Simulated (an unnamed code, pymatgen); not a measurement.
# Indexing a powder pattern

A single-phase powder gives the lines below with Fe Kα (mean) X-rays, λ = 1.93735 Å. Its formula is SrTiCu. Its calculated density is 4.52 g/cm³.

The pattern is calculated, not measured: kinematic powder X-ray diffraction, neutral independent atoms without anomalous dispersion, Lorentz-polarisation factor of an unpolarised beam without monochromator (pymatgen; no thermal factor). Listed are lines of intensity 1 or more between 5° and 80°.

```csv
2θ (°),d (Å),I
23.010,4.8566,2.7
31.139,3.6090,4.8
39.072,2.8967,100.0
47.020,2.4283,19.0
55.407,2.0836,35.1
57.476,2.0147,2.0
69.874,1.6915,18.5
75.553,1.5813,28.3
```

Q: What are the crystal system, the lattice parameters and the possible space groups?

A cell with hexagonal axes accounts for every line: 1/d² = 4(h² + hk + k²)/(3a²) + l²/c². Least squares over the listed lines gives 4/(3a²) = 0.076778 and 1/c² = 0.042397 Å⁻².

| 2θ (°) | 1/d² obs | hkl | 1/d² calc |
| --- | --- | --- | --- |
| 23.010 | 0.04240 | 001 | 0.04240 |
| 31.139 | 0.07678 | 100 | 0.07678 |
| 39.072 | 0.11917 | 101 | 0.11917 |
| 47.020 | 0.16959 | 002 | 0.16959 |
| 55.407 | 0.23033 | 110 | 0.23033 |
| 57.476 | 0.24637 | 102 | 0.24636 |
| 69.874 | 0.34951 | 201 | 0.34951 |
| 75.553 | 0.39992 | 112 | 0.39992 |

Cell: a = 4.1673 Å, c = 4.8566 Å; volume 73.0 Å³.

In the true structure no condition holds for general hkl: the lattice is primitive. The space group sets no further condition on zones or rows. Absences alone leave P3, P-3, P312, P321, P3m1, P31m, P-31m, P-3m1, P6, P-6, P6/m, P622, P6mm, P-6m2, P-62m and P6/mmm; intensities must choose among them.

Z = ρV/(1.6605 M) = 4.52 × 73.0/(1.6605 × 199.03) = 1.00, so Z = 1.

The structure behind the pattern is SrTiCu in P-6m2 (no. 187):

```csv
site,atom,x,y,z
1e,Sr,2/3,1/3,0
1b,Cu,0,0,1/2
1d,Ti,1/3,2/3,1/2
```

A made-up structure: cell and coordinates come from a PBEsol relaxation of a made-up starting structure.

What the underlying runs cost (SrTiCu), all on 4 threads of Arm Neoverse N1, shared host:

| program | run | level | atoms | k-mesh | cutoff | wall time |
| --- | --- | --- | --- | --- | --- | --- |
| pymatgen | X-ray powder pattern | – | – | – | – | 2.2 s |
| unnamed code | cell relaxation | PBEsol, spin-polarised | 3 | 7×7×6 | 420 eV | 52 s |

[Logs are printed without paths, hosts, clocks, repeated set-up lines and the standing remarks that a program may print on its own settings, such as how far it seeks lower states.]

[A formula made up here can match a known compound.]
